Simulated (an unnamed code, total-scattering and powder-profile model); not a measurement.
## Local structure from G(r)

The sample is crystalline CrInCl3F2. G(r) = 4πr[ρ(r) − ρ₀] is calculated in real space: each pair gives a Gaussian of variance (Ui + Uj)(1 − δ₂/r² + Qbroad²r²) and weight bi bj/⟨b⟩², damped by exp(−(Qdamp r)²/2) and cut at Qmax. Settings: neutron weights (absorption by In left out), Uiso In 0.0075, Cr 0.0081, Cl 0.011, F 0.0114 Å², Qmax 30 Å⁻¹, Qdamp 0.017 Å⁻¹, Qbroad 0.02 Å⁻¹, δ₂ 1 Å², r up to 10.0 Å.

r in Å, G in Å⁻²: 0.90 -0.5, 1.05 -0.6, 1.20 -0.7, 1.35 -0.8, 1.50 -0.9, 1.65 -0.9, 1.80 -0.8, 1.95 -0.7, 2.10 -0.6, 2.25 -0.1, 2.40 -0.3, 2.55 -1.0, 2.70 -0.4, 2.85 0.7, 3.00 1.6, 3.15 1.2, 3.30 1.0, 3.45 1.0, 3.60 -0.1, 3.75 -1.3, 3.90 -1.7, 4.05 -1.9, 4.20 -1.2, 4.35 0.2, 4.50 1.4, 4.65 2.2, 4.80 1.8, 4.95 0.7, 5.10 -0.8, 5.25 -1.8, 5.40 -1.4, 5.55 -0.6, 5.70 -0.8, 5.85 -0.2, 6.00 1.7, 6.15 2.1, 6.30 1.1, 6.45 1.0, 6.60 1.0, 6.75 -0.6, 6.90 -1.7, 7.05 -1.1, 7.20 -0.1, 7.35 0.4, 7.50 -0.6, 7.65 -1.8, 7.80 -1.8, 7.95 -0.9, 8.10 1.0, 8.25 1.0, 8.40 -0.5, 8.55 -0.9, 8.70 0.5, 8.85 2.4, 9.00 2.0, 9.15 0.5, 9.30 0.4, 9.45 0.0, 9.60 -0.6, 9.75 -0.6, 9.90 -0.4

Q: Which pairs make the first peaks, at what distances and how many?

| maximum (Å) | G (Å⁻²) | heaviest pairs near it |
| --- | --- | --- |
| 2.29 | 0.0 | Cr–Cl 2.311 to 2.361 Å, 4 per Cr on average; In–F 2.172 Å, 2 per In on average |
| 3.03 | 1.6 | Cl–F 2.993 to 3.031 Å, 2.7 per Cl on average; Cl–Cl 3.052 Å, 0.7 per Cl on average |

Weights bi bj/⟨b⟩² an atom pair: In–In 0.36, In–Cr 0.32, In–Cl 0.84, In–F 0.49, Cr–Cr 0.28, Cr–Cl 0.75, Cr–F 0.44, Cl–Cl 1.97, Cl–F 1.16, F–F 0.69.

Further pairs under 3.3 Å, not among the heaviest above: Cr–F 1.901 Å, 2 per Cr; In–Cl 2.769 Å, 4 per In.

Some elements scatter nearly alike (In and Cr), so their split among the neighbours comes from the model, not from G(r).

Below the shortest distance G follows −4πρ₀r with ρ₀ = 0.0478 Å⁻³, a slope of -0.601 Å⁻³. The cut at Qmax adds ripples of period 2π/Qmax = 0.21 Å.

The structure:

Space group Immm (no. 71), a = 4.6220 Å, b = 7.7737 Å, c = 8.1473 Å.

```csv
site,atom,x,y,z
2a,In,0,0,0
2c,Cr,0,0,1/2
2d,Cl,1/2,0,1/2
4h,Cl,0,0.6963,1/2
4i,F,0,0,0.7333
```

The structure is made up (other elements in a known structure type) and was relaxed with DFT (PBEsol) in that symmetry; it need not be stable.

Cost of the run (unnamed code, cell relaxation, PBEsol, spin-polarised, CrInCl3F2, 7 atoms, k-mesh 7×7×7, cutoff 420 eV): 1.8 min of wall time on 4 threads of Arm Neoverse V1, shared host.

[Logs are printed without paths, hosts, clocks, repeated set-up lines and the standing remarks that a program may print on its own settings, such as how far it seeks lower states.]

[A formula made up here can match a known compound.]
